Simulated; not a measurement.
Entries from a set of simulations; values are calculated unless marked as measured.

```
! title: Photoemission of Si(111) with F on 75 % of the top atoms and H on the rest
! method: DFT, PBE, plane-wave PAW, default files, scalar-relativistic
! program: unnamed code
! settings of one run: cutoff 420 eV, 3×3×1 k-mesh, Fermi-Dirac occupations, smearing width 0.02 eV, photon energies (21.2, 150, 1486.7, 5950) eV, gaussian fwhm 0.45 eV, lorentzian fwhm at zero 0.1 eV, lorentzian slope 0.08 eV per eV, sample temperature 20 K, light unpolarised, analyser angle 54.7 deg from the beam (unpolarised) or the polarisation (linear), emission gaussian fwhm 0.2 eV, emission angle 60 deg from the normal, DOS method Gaussian, spectral half width 0.2 eV, supercell matrix ([2, 0, 0], [0, 2, 0], [0, 0, 1]), paw, dipole on, PAW set soft 2
! cost: 3 runs, 11 min in all on 4 threads of Arm Neoverse V1, shared host (the runs of this entry)
! notes: The program’s warnings: xc potential rough in thin density. The affinity uses the Kohn–Sham gap, which is too small, so the true affinity is lower and the true ionisation potential usually higher.
! ionisation potential: 6.15 eV (upper face; lower face 4.59 eV)
! electron affinity (Kohn–Sham): 5.12 eV (slab's lowest empty level against the upper vacuum)
! Si core shifts among the listed atoms, from the last listed one: -0.09 to +0.82 eV
CELL_PARAMETERS angstrom
7.67918 0.00000 0.00000
3.83959 6.65036 0.00000
0.00000 0.00000 24.14378
ATOMIC_POSITIONS crystal
F 0.99927 0.99927 0.71046
F 0.50145 0.99927 0.71046
F 0.99927 0.50145 0.71046
H 0.50000 0.50000 0.70664
Si 0.00009 0.00009 0.64311
Si 0.49983 0.00009 0.64311
Si 0.00009 0.49983 0.64311
Si 0.50000 0.50000 0.64463
Si 0.83185 0.33408 0.61178
Si 0.33408 0.33408 0.61178
Si 0.83333 0.83333 0.61141
Si 0.33408 0.83185 0.61178
Si 0.83367 0.33316 0.51379
Si 0.33316 0.33316 0.51379
Si 0.83333 0.83333 0.51338
Si 0.33316 0.83367 0.51379
Si 0.16667 0.16667 0.48061
Si 0.66649 0.16702 0.48064
Si 0.16702 0.66649 0.48064
Si 0.66649 0.66649 0.48064
Si 0.16667 0.16667 0.38286
Si 0.66667 0.16667 0.38286
Si 0.16667 0.66667 0.38286
Si 0.66667 0.66667 0.38286
Si 0.00000 0.00000 0.35040
Si 0.50000 0.00000 0.35040
Si 0.00000 0.50000 0.35040
Si 0.50000 0.50000 0.35040
H 0.00000 0.00000 0.28993
H 0.50000 0.00000 0.28993
H 0.00000 0.50000 0.28993
H 0.50000 0.50000 0.28993
```

[Logs are printed without paths, hosts, clocks, repeated set-up lines and the standing remarks that a program may print on its own settings, such as how far it seeks lower states.]

[Hosts, paths, dates, database ids (printed as entryN), source tags and the programs' standing remarks are cut or masked in the printed files.]

[Maps of the electrostatic potential energy from the program leave out the sawtooth potential of an applied field or a dipole correction, so their vacuum need not be flat; work functions include it.]
